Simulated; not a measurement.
# What other settings do to the phonons of CdC2 (built on the sites of a database entry of MgC2), part 2 of 2

Wanted: the effect of changed and faulty phonon settings on CdC2 (built on the sites of a database entry of MgC2).

DFT PBE, scalar-relativistic, plane waves, norm-conserving pseudopotentials.

So far. Step 2 (Zone-centre response): Before it was imposed, the acoustic sum rule was missed by 4.5e-4 eV/Å² and the charge sum rule by 1.5e-4 e. Small misses are needed for a sound result but don't prove that mesh and cutoff are converged. The lowest optical mode is imaginary, 79.6i cm⁻¹, so the energy falls along it.

The structure was built from a prototype and need not be the compound's stable phase.

**3. The dispersion**

Stability and thermal properties need the whole zone. Linear response on a 2×2×2 q mesh gives force constants as far as a supercell of that size would, and the tensors from the zone-centre run are typed in so that the long-range dipole term is interpolated apart.

The input, input.yaml:

```yaml
crystal:
  lattice:
    - [3.9651099776, 0.0, 0.0]
    - [0.0, 3.9651099776, 0.0]
    - [0.0, 0.0, 5.9125324408]
  atoms:
    - { symbol: Cd, position: [0.5, 0.5, 0.0] }
    - { symbol: Cd, position: [0.0, 0.0, 0.5] }
    - { symbol: C, position: [0.8884665355, 0.8884665355, 0.0] }
    - { symbol: C, position: [0.6115334645, 0.3884665355, 0.5] }
    - { symbol: C, position: [0.1115334645, 0.1115334645, 0.0] }
    - { symbol: C, position: [0.3884665355, 0.6115334645, 0.5] }
kpoints:
  mp_grid: { grid: [8, 8, 4] }
hamiltonian:
  xc: pbe
  pseudopotentials: { kind: nc }
scf:
  occupations: { method: fixed }
output:
  eigenvalues: true
phonons:
  method: dfpt
  qmesh: [2, 2, 2]
  temperatures: { t_max: 1000, t_step: 50 }
  qpath:
    path:
      - [[0.0, 0.0, 0.0], [0.0, 0.5, 0.0], [0.5, 0.5, 0.0], [0.0, 0.0, 0.0], [0.0, 0.0, 0.5], [0.0, 0.5, 0.5], [0.5, 0.5, 0.5], [0.0, 0.0, 0.5]]
      - [[0.0, 0.5, 0.0], [0.0, 0.5, 0.5]]
      - [[0.5, 0.5, 0.0], [0.5, 0.5, 0.5]]
    npoints: 10
  non_analytic_term:
    high_frequency_dielectric_tensor: [[5.1272, 0.0, 0.0], [0.0, 5.1272, 0.0], [0.0, 0.0, 4.2171]]
    born_effective_charges:
      - { species: Cd, tensor: [[2.3804, -0.2215, 0.0], [-0.2215, 2.3804, 0.0], [0.0, 0.0, 2.3428]] }
      - { species: Cd, tensor: [[2.3804, 0.2215, 0.0], [0.2215, 2.3804, 0.0], [0.0, 0.0, 2.3428]] }
      - { species: C, tensor: [[-1.1902, 0.1581, 0.0], [0.1581, -1.1902, 0.0], [0.0, 0.0, -1.1714]] }
      - { species: C, tensor: [[-1.1902, -0.1581, 0.0], [-0.1581, -1.1902, 0.0], [0.0, 0.0, -1.1714]] }
      - { species: C, tensor: [[-1.1902, 0.1581, 0.0], [0.1581, -1.1902, 0.0], [0.0, 0.0, -1.1714]] }
      - { species: C, tensor: [[-1.1902, -0.1581, 0.0], [-0.1581, -1.1902, 0.0], [0.0, 0.0, -1.1714]] }
    source: "zone-centre run at this cell"
```

Launch:

```
> dft run input.yaml --threads 8 --pin off --max-ram 14336MiB --backend cpu --events-out ev --progress --plain --runs-dir out
```

Numbers of over 12 decimals in the logs are rounded to 6 here.

The log of the run:

```text
Warning: phonons: the dynamical matrix that this run interpolates holds no multipole term above the dipole-dipole one, and a site of this crystal is no centre of inversion, so its interpolated transverse optical and acoustic branches and sound speeds can stay off near Gamma, and the density of states and the thermodynamics with them. What a run solves at a wave vector of phonons.qpoints, Gamma apart, where the deck admits one, is free of this, and under fd what a larger phonons.supercell samples
[...]
Crystal: 6 atoms, lattice volume = 92.957 Å³
Basis set: ecut = 1115.666836 eV, 7829 PW (Γ), exchange–correlation on 96×96×144 points (8 copies of the dense FFT grid, shifted against one another)
Bands: 34, of which v1, the nominal top of the filled ones, is band 28 counted from 1 (27 counted from 0)
Symmetry: 16 space group operations
k-points: 45 of 256
[...]
SCF iter   1: F=—  HF=-10187.797289 eV  |F-HF|=—  |Δ(HF+E_count)|=         —  Δρ=9.88e-2  dr2=9.43e0  ethr=3.10e-3  ⟨swp⟩=5.0  Hψ=5964  notcnv=0  defer=156
[...]
SCF iter  11: F=-10184.453607 eV  HF=-10184.453607 eV  |F-HF|=3.64e-12  |Δ(HF+E_count)|=  2.36e-11  Δρ=4.48e-8  dr2=1.86e-12  ethr=1.00e-12  ⟨swp⟩=17.3  Hψ=11550  notcnv=0
SCF 1 converged in 11 iterations: F = -10184.453607 eV  dr2 = 1.86e-12
NSCF: frozen V_eff on 45 k-points
[...]
DFPT response loops at q = (0, 0, 0) (fractional): preconditioner auto → Resta (q_TF=auto, 2.507 Å⁻¹)  ε∞=4.4 (no band partly filled); β = 1.00, the filter's whole step (`scf.mixing.beta` (0.50) is not read by the response loops at its default; to damp them type it under 1.00, their step now; it binds the ground state too); Broyden in place of MSR1
[...]
SCF converged after 11 iterations
Free energy (F): -10184.453607 eV
[...]
Internal energy: -10184.453607 eV  (E = F + TS)
E sigma→0 (E₀):  -10184.453607 eV
Fermi energy:    7.147603 eV
[...]
--- Band table (eV; the first three rows and the last of 45) ---
  k-point 0: bands = [... 24 lower, 4.6241, 5.8157, 5.8157, 5.9844, 10.7764, 11.9425, 13.0396, 13.0396, ... 2 higher]
  k-point 1: bands = [... 24 lower, 5.3487, 5.7957, 5.7957, 6.2257, 10.9057, 11.7130, 12.8846, 12.8846, ... 2 higher]
  k-point 2: bands = [... 24 lower, 5.7747, 5.7747, 6.2061, 6.2061, 11.2628, 11.2628, 12.7505, 12.7505, ... 2 higher]
  k-point 44: bands = [... 24 lower, 4.1777, 4.1777, 6.7827, 6.7827, 11.8799, 11.8799, 12.0157, 12.0157, ... 2 higher]
--- Phonons (Γ-DFPT): 4 representative perturbations + reference (Σ response iterations 13) ---
  ASR residual: 5.957e-5 → 0.000e0 eV/Å²; symmetrization residual: 3.660e-6 eV/Å²
  ASR residual per site (eV/Å²): 5.96e-5 5.96e-5 8.85e-6 8.85e-6 8.85e-6 8.85e-6
[...]
--- Phonons (arbitrary-q DFPT): 6 irreducible q on the 2×2×2 mesh ---
  q = [0.0000, 0.0000, 0.0000] (star 1, of the zone-centre solve; hermiticity 1.62e-7, symmetrization 3.77e-15): -79.60 -79.60 -64.06 -0.00 -0.00 0.00 45.48 60.92 60.92 252.69 252.69 286.65 366.25 373.46 453.54 453.54 1946.97 1948.06
  q = [0.0000, 0.0000, -0.5000] (star 1, 4 solved perturbations in 330 linear systems a pass and spin channel, the states on 102 of 256 k-point pairs; hermiticity 4.32e-8, symmetrization 6.61e-13, the responses' own estimated error 5.0e-5 eV/Å²): -82.70 -82.70 31.75 31.75 41.46 41.46 55.41 55.41 254.45 254.45 270.65 270.65 369.80 369.80 454.10 454.10 1947.50 1947.50
  q = [0.0000, -0.5000, 0.0000] (star 2, 6 solved perturbations on 102 of 256 k-point pairs; hermiticity 6.63e-8, symmetrization 1.38e-13, the responses' own estimated error 4.8e-5 eV/Å²): -12.64 -12.64 61.69 61.69 131.75 131.75 194.44 194.44 227.10 227.10 287.94 287.94 341.66 341.66 418.56 418.56 1948.83 1948.83
[...]
sum rule: each row above includes the acoustic sum rule's correction from the zone centre's row sums; it moved no ω² by more than (0.59 cm⁻¹)²
  mesh force constants: q→R imaginary residual 3.43e-18; ASR residual 5.957e-5 → 0.000e0 eV/Å²; symmetrization residual 4.974e-14 eV/Å²
  interpolated dispersion: 94 rows × 18 modes
  density of states and harmonic sums: on the 16×16×12 q-mesh, interpolated from the force constants of a 2×2×2 supercell (with the dipole–dipole term of supplied tensors)
  largest difference from the sums on the solved wave vectors: F 1.64e-1 eV, S 2.30e-4 and C_V 6.59e-5 eV/K
  zero-point energy: 0.445515 eV/cell   skipped modes (ω ≤ 0): 324, of them read as no rigid motion or as one in doubt: 321 (9.840e-1 modes/cell left out, lowest -82.70 cm⁻¹)   left out of the sums: 5.47e-2 of the cell's modes: C_V's classical limit lies that fraction below 3 k_B per atom; for a crystal, a wire or a layer, F and S can be off by more, and a phonons.interpolated_qmesh denser along its periods is the remedy for the sampling
```

Run time: 3.1 min. Hardware: 8 threads of Intel Xeon 6975P-C (Granite Rapids), shared host; peak memory 3.2 GiB.

Numbers from this step:

| Property | Result |
| --- | --- |
| sum-rule residual before enforcement | 5.96e-5 eV/Å² |
| lowest frequency on the path | -82.70 cm⁻¹ |
| highest frequency on the path or at a solved wavevector | 1950 cm⁻¹ |
| lowest mode on the q mesh (acoustic modes at Γ apart) | -82.7 cm⁻¹ |

Frequencies (cm⁻¹) solved at each irreducible wavevector; negative means imaginary. Frequencies by wavevector, by row:

| q in reciprocal lattice units | star | mode 1 | mode 2 | mode 3 | mode 4 | mode 16 | mode 17 | mode 18 |
| --- | --- | --- | --- | --- | --- | --- | --- | --- |
| 0 0 0 | 1 | -79.6 | -79.6 | -64.1 | 0 | 453.5 | 1947 | 1948 |
| 0 0 -0.5 | 1 | -82.7 | -82.7 | 31.8 | 31.8 | 454.1 | 1948 | 1948 |
| 0 -0.5 0 | 2 | -12.6 | -12.6 | 61.7 | 61.7 | 418.6 | 1949 | 1949 |
| 0 -0.5 -0.5 | 2 | 21.3 | 21.3 | 71.2 | 71.2 | 418.4 | 1949 | 1949 |
| -0.5 -0.5 0 | 1 | -22.5 | -22.5 | 43.8 | 43.8 | 473.9 | 1945 | 1945 |
| -0.5 -0.5 -0.5 | 1 | 47.1 | 47.1 | 54.5 | 54.5 | 474.2 | 1945 | 1945 |

Symmetry leaves 6 wavevectors to solve. The lowest mode among them, the acoustic zeros apart, lies at q = (0, 0, -0.5) and is imaginary, 82.7i cm⁻¹, so the energy falls along it.

**4. Test: a path without a q mesh**

The change under test: a path without a q mesh. Against the base run the input also has no typed dielectric and Born tensors and a cap on SCF iterations.

input.yaml, the sections that differ from step 3:

```yaml
scf:
  occupations: { method: fixed }
  max_iter: 100
phonons:
  method: dfpt
  qpath: { path: [[0, 0, 0], [0.5, 0, 0]], npoints: 10 }
# crystal, kpoints, hamiltonian, output: as in step 3
```

The log of the run:

```text
Error: invalid value for `phonons.qpath`: set with method: dfpt but no qmesh — the dispersion is interpolated from the force constants that qmesh's solves give; without qmesh the run has at most the zone centre's force constants, and it interpolates nothing from them; set qmesh ([4, 4, 4], say), the mesh of wave vectors that is solved, alongside qpath
```

Run time: 0.02 s. Hardware: 8 threads; peak memory 0.042 GiB.

The program refused the input before any cycle.

The program's message: “Error: invalid value for `phonons.qpath`: set with method: dfpt but no qmesh — the dispersion is interpolated from the force constants that qmesh's solves give; without qmesh the run has at most the z …”

The fault put into the input: a path without a q mesh.

**5. Summary of results**

```json
{"highest optical mode at the zone centre (no LO-TO term), base": "1948 cm⁻¹", "lowest optical zone-centre mode, base": "-79.6 cm⁻¹"}
```

With a path without a q mesh the run was refused at the start: a path without a q mesh. The base run itself has imaginary modes: it ran to its end, but the structure is not a minimum. The q mesh stands for a supercell only 7.9 Å across, so branches between the solved wavevectors are rough. The program warns that the interpolation holds no quadrupole term, so branches close to Γ can be off in this crystal. The starting cell was built on a prototype and not taken from a measurement, so the phase need not exist. These are harmonic frequencies at zero temperature: anharmonic shifts, linewidths and thermal expansion are left out.

[Logs are printed without paths, hosts, clocks, repeated set-up lines and the standing remarks that a program may print on its own settings, such as how far it seeks lower states.]

[Hosts, paths, dates, database ids (printed as entryN), source tags and the programs' standing remarks are cut or masked in the printed files.]
